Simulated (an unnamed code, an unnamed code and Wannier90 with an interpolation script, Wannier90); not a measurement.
# G0W0 band structure of GaN (honeycomb monolayer), part 3 of 3

Aim: the G0W0 bands of GaN (honeycomb monolayer) along the symmetry lines, with the gap off the mesh.

unnamed code; PBE, Wannier functions and G0W0, plane waves, PAW. Known limits of the many-body steps: not at the basis limit; no spin-orbit coupling.

So far. Step 4 (Wannier functions by Wannier90 (Ga:4s Ga:4p N:2p) on …): Near the gap the model misses directly solved bands by 0.2 meV r.m.s. and by 1 meV at most in the window tested. This tests the starting bands, not the corrections carried with them. Step 5 (G0W0 at every point of the mesh: 12×12×1 mesh, 336 …): The gap on the mesh goes from 2.15 eV to 4.19 eV, a correction of +2.03 eV.

### 6. Interpolating the corrections

A script adds the corrections, carried to the Wannier functions and back, to the PBE levels, along the path and on a 26×26×1 mesh.

* G0W0 gap over the zone: 4.186 eV
* valence top at: K
* conduction bottom at: Γ
* starting gap over the zone: 2.154 eV
* least direct G0W0 gap: 4.475 eV
* G0W0 gap on the mesh: 4.186 eV
* valence width, start: 6.072 eV
* valence width, G0W0: 6.181 eV
* gap by a rigid shift: 4.186 eV

Levels solved directly plus the interpolated quasiparticle correction. Limits: finite bands, cutoff and mesh; gap short on this mesh; no spin-orbit coupling. Quasiparticle bands along the path, in eV, zero at the valence-band top of each set:

| point | band 7 | band 8 | band 9 | band 10 |
| --- | --- | --- | --- | --- |
| Γ | -2.85 | -0.29 | -0.29 | 4.19 |
| halfway | -3.68 | -1.89 | -1.31 | 6.21 |
| M | -6.18 | -2.14 | -0.40 | 6.63 |
| halfway | -5.96 | -3.27 | -0.23 | 6.81 |
| K | -5.60 | -4.39 | 0.00 | 6.98 |
| halfway | -4.06 | -2.02 | -1.60 | 6.77 |
| Γ | -2.85 | -0.29 | -0.29 | 4.19 |

The same for PBE:

| point | band 7 | band 8 | band 9 | band 10 |
| --- | --- | --- | --- | --- |
| Γ | -2.57 | -0.30 | -0.30 | 2.15 |
| M | -6.07 | -2.08 | -0.34 | 4.77 |
| K | -5.55 | -4.24 | 0.00 | 5.07 |
| Γ | -2.57 | -0.30 | -0.30 | 2.15 |

The first set of quasiparticle bands as a text plot (rows in eV):

```
    7.1 |             ++++         +++++++++++++++++
    6.5 |           ++    +++++++++                 ++
    5.9 |       ++++                                  +++
    5.4 |     ++                                         ++
    4.8 |   ++                                             ++
    4.2 |+++                                                 ++++
    3.7 |
    3.1 |
    2.6 |
    2.0 |
    1.4 |
    0.9 |
    0.3 |
   -0.3 |*****            *********************              ****
   -0.8 | **  ****      **                     ***       *******
   -1.4 |   **    ******                          *******  **
   -2.0 |     ******  *********                     *****
   -2.5 |   ****               ***                **     *******
   -3.1 |***    **                **           ***    ***       *
   -3.6 |         **                **       **
   -4.2 |           **                *******       **
   -4.8 |                                         **
   -5.3 |             **                 **  *****
   -5.9 |               *****************  **
         Γ                   M           K                      Γ
```

Minima of the lowest conduction band, from levels solved directly at the displaced points, plus the interpolated correction; masses are left empty at degenerate points, on flat bands and where the interpolated correction rules the curvature; G0W0 masses are rough. Conduction valleys, by row:

| point | k (reciprocal lattice) | valleys in the zone | G0W0 level above the valence top (eV) | PBE level above the valence top (eV) | G0W0 principal masses (m_e) | PBE principal masses (m_e) |
| --- | --- | --- | --- | --- | --- | --- |
| Γ | 0.000 0.000 0.000 | 1 | 4.186 | 2.154 | 0.250 0.253 | 0.230 0.230 |

Second differences of levels solved directly at the displaced points, plus the interpolated correction, at the quasiparticle band edges; no spin-orbit coupling; left empty where the band is flat or the interpolated correction rules the curvature. Effective masses, by row:

| carrier | point | Cartesian direction | band | PBE mass (m_e) | G0W0 mass (m_e) |
| --- | --- | --- | --- | --- | --- |
| hole | K | 100 | 9 | 1.319 | 1.077 |
| hole | K | 010 | 9 | 1.318 | 1.077 |
| hole | K | 110 | 9 | 1.318 | 1.076 |
| electron | Γ | 100 | 10 | 0.229 | 0.252 |
| electron | Γ | 010 | 10 | 0.229 | 0.249 |
| electron | Γ | 110 | 10 | 0.229 | 0.251 |

The density of states has structure finer than the step of the table below, so its rows give means over 0.5 eV, whole bins alone (the curve runs from -7 to 7 eV). Peaks (eV: height): G0W0 -5.70: 1.42, -2.10: 1.65, -0.40: 1.78; PBE -5.60: 1.40, -2.10: 1.72, -0.40: 1.92, 5.10: 3.58.

Wannier model on a dense mesh, Gaussian width 0.15 eV. Limits: finite bands, cutoff and mesh; gap short on this mesh; no spin-orbit coupling. Table of density of states by energy, zero at the valence-band top of each set; means over each step; values in states/eV/cell:

| energy (eV) | G0W0 | PBE |
| --- | --- | --- |
| -6.5 | 0.0420 | 0.00765 |
| -6.0 | 0.884 | 0.656 |
| -5.5 | 1.00 | 1.09 |
| -5.0 | 0.472 | 0.515 |
| -4.5 | 0.418 | 0.389 |
| -4.0 | 0.558 | 0.537 |
| -3.5 | 0.592 | 0.602 |
| -3.0 | 0.770 | 0.665 |
| -2.5 | 1.30 | 1.13 |
| -2.0 | 1.49 | 1.56 |
| -1.5 | 1.20 | 1.28 |
| -1.0 | 1.21 | 1.27 |
| -0.5 | 1.54 | 1.65 |
| 0.0 | 0.521 | 0.645 |
| 0.5 | 0.00147 | 0.00180 |
| 1.0 | 0 | 0 |
| 1.5 | 0 | 0 |
| 2.0 | 0 | 0.0215 |
| 2.5 | 0 | 0.120 |
| 3.0 | 0 | 0.187 |
| 3.5 | 0 | 0.256 |
| 4.0 | 0.0179 | 0.342 |
| 4.5 | 0.117 | 0.598 |
| 5.0 | 0.183 | 3.01 |
| 5.5 | 0.254 | 2.22 |
| 6.0 | 0.350 | 0.469 |
| 6.5 | 0.991 | 0.367 |

Corrections by starting level (eV, on the run's own energy scale, so only their differences matter):

| start | correction |
| --- | --- |
| -6.07 | −1.08 |
| -5.55 | −1.02 |
| -3.89 | −1.14 |
| -2.96 | −1.12 |
| -2.16 | −1.09 |
| -1.84 | −1.22 |
| -1.26 | −1.02 |
| -0.74 | −1.10 |
| -0.35 | −1.04 |
| 0.00 | −0.97 |
| 2.15 | +1.06 |
| 4.72 | +1.09 |
| 4.87 | +0.59 |
| 5.07 | +0.94 |
| 5.28 | +1.01 |
| 5.57 | +1.12 |
| 7.38 | +1.42 |

### 7. PBE+SOC bands, for comparison

Spin-orbit coupling can split or shift the edges; a non-collinear run measures by how much.

This step: DFT, PBE with spin-orbit coupling, plane waves, PAW.

input.yaml

```yaml
crystal:
  lattice:
    - [3.2121514813, 0.0, 0.0]
    - [-1.6060757406, 2.7818047836, 0.0]
    - [0.0, 0.0, 23.2]
  atoms:
    - { symbol: Ga, position: [0.3333333333, 0.6666666667, 0.4999999355] }
    - { symbol: "N", position: [0.6666666667, 0.3333333333, 0.5000000645] }
  periodic: [true, true, false]
kpoints:
  mp_grid: { grid: [12, 12, 1] }
  band_path:
    path:
      - [0, 0, 0]
      - [0.5, 0, 0]
      - [0.3333333333333, 0.3333333333333, 0]
      - [0, 0, 0]
    npoints: 10
hamiltonian:
  xc: pbe
scf:
  occupations: { method: fermi_dirac, width: 0.02 }
  n_extra_bands: 8
magnetization:
  noncollinear: true
  spin_orbit: true
output:
  eigenvalues: true
```

Command:

```bash
dft run input.yaml --threads 12 --pin off --max-ram 22118MiB --backend cpu --events-out ev --progress --plain --runs-dir out
```

Numbers of over 12 decimals in the logs are rounded to 6 here.

What it wrote:

```text
[...]
non-collinear run that drives no moment, with spin-orbit: no starting moment large enough to seed its density (crystal.atoms[].spin), no starting occupations that ask for one, no magnetisation constraint and no magnetic field, so the semilocal B_xc is pinned to zero
Crystal: 2 atoms, lattice volume = 207.305 Å³
Basis set: ecut = 420 eV, 4085 PW (Γ)
Bands: 26, of which v1, the nominal top of the filled ones, is band 18 counted from 1 (17 counted from 0)
Symmetry: 12 space group operations + 12 with time reversal
[...]
k-points: 19 of 144 (time reversal used)
Projection manifold: j_resolved (fully-relativistic pseudo-atomic orbitals)
[...]
SCF iter   1: F=—  HF=-4170.132148 eV  |F-HF|=—  |Δ(HF+E_count)|=         —  Δρ=6.10e-2  dr2=1.02e1  dr2_m=0.00e0 (ungated)  ethr=3.10e-3  |M|=0.00e0 ∫|m|=0.00e0 μB  |m|>n=0.0e0 m-floor=0.0e0 τ_xc=0.0e0  β_m=0.30  ⟨swp⟩=18.0  Hψ=4753  notcnv=0
[...]
SCF iter   8: F=-4167.287296 eV  HF=-4167.287296 eV  |F-HF|=5.67e-9  |Δ(HF+E_count)|=   4.52e-8  Δρ=2.08e-6  dr2=1.04e-8  dr2_m=0.00e0 (ungated)  ethr=2.93e-10  |M|=0.00e0 ∫|m|=0.00e0 μB  |m|>n=0.0e0 m-floor=0.0e0 τ_xc=0.0e0  ⟨swp⟩=3.8  Hψ=1691  notcnv=0
SCF 1 converged in 8 iterations: F = -4167.287296 eV  dr2 = 1.04e-8
[...]
SCF converged after 8 iterations
Magnetization: |M| = 0.0000 μB,  M = (+0.0000, +0.0000, +0.0000) μB
Absolute magnetization: 0.0000 μB (∫|m|)
  site 0: m = (+0.0000, +0.0000, +0.0000) μB, |m| = 0.0000 μB  (R = 0.76 Å)
  site 1: m = (+0.0000, +0.0000, +0.0000) μB, |m| = 0.0000 μB  (R = 0.76 Å)
Free energy (F): -4167.287296 eV
[...]
Internal energy: -4167.287296 eV  (E = F + TS)
E sigma→0 (E₀):  -4167.287296 eV
Fermi energy:    -4.210814 eV
[...]
--- Band table (eV; the first three rows and the last of 19) ---
  k-point 0: bands = [... 14 lower, -5.6016, -5.6016, -5.5893, -5.5893, -3.1410, -3.1410, -0.5251 (-0.5287°), -0.5251 (-0.5287°), ... 4 higher]
  k-point 1: bands = [... 14 lower, -6.2210, -6.2210, -5.7367, -5.7367, -2.6811, -2.6811, -0.4304 (-0.4333°), -0.4304 (-0.4333°), ... 4 higher]
  k-point 2: bands = [... 14 lower, -7.4325, -7.4325, -6.1016, -6.1016, -1.8910, -1.8910, -0.1839 (-0.1852°), -0.1839 (-0.1852°), ... 4 higher]
  k-point 18: bands = [... 14 lower, -9.5715, -9.5085, -5.2989, -5.2919, -0.2287, -0.2275, 2.0795, 2.0881, ... 4 higher]
  ° read free of the cell's end (the report's vacuum.weakly_bound_levels)
```

Run time: 5 s. Hardware: 12 threads of Arm Neoverse V2, shared host; peak memory 1.5 GiB; 54 s of CPU time.

This step gave:

| Property | Result |
| --- | --- |
| filled bands | 18 |
| gap | 2.151 eV |
| valence top at | K |
| conduction bottom at | Γ |
| least direct gap | 2.448 eV |

The gap is that of PBE.

### 8. Summary of results

| Quantity | Value |
| --- | --- |
| PBE gap | 2.15 eV |
| G0W0 gap over the zone | 4.19 eV, indirect |
| least direct G0W0 gap, in the model | 4.48 eV |
| with the spin-orbit change | 4.18 eV |
| GW settings | 12×12×1 mesh, 336 empty bands, screening to 80 eV |
| known limits | not at the basis limit; no spin-orbit coupling |

What this shows: The Wannier model follows the PBE bands to under 1 meV r.m.s. near the gap. The G0W0 gap over the zone is 4.19 eV, indirect, from K to Γ; on the mesh alone it is 4.19 eV, nearly the same. The valence width in the model goes from 6.07 eV to 6.18 eV. At the band edge the lightest electron mass is 0.23 m_e at the start and 0.25 m_e in G0W0; the G0W0 masses rest on corrections from the 12×12×1 mesh alone and are rough. PBE+SOC gives a gap of 2.15 eV on the same path, a spin-orbit change of −0.003 eV that would bring the G0W0 gap to 4.18 eV. Bands and cutoff are finite, so the gap is not at the basis limit. The miss can reach some tenths of an eV and take either sign; the mesh is an error of its own. Beside the filled d shell of Ga, one-shot G0W0 from a semilocal start often leaves the gap short. Above the frozen window of the model the interpolated levels need not meet the computed ones, even at points of the mesh.

[Paths, hosts, dates, memory and timing lines, banners, echoed tables and standing remarks are left out of the program output.]

[Logs are printed without paths, hosts, clocks, repeated set-up lines and the standing remarks that a program may print on its own settings, such as how far it seeks lower states.]

[Runs of the session that timed out or met a known fault of the program may be left out.]

[Hosts, paths, dates, database ids (printed as entryN), source tags and the programs' standing remarks are cut or masked in the printed files.]
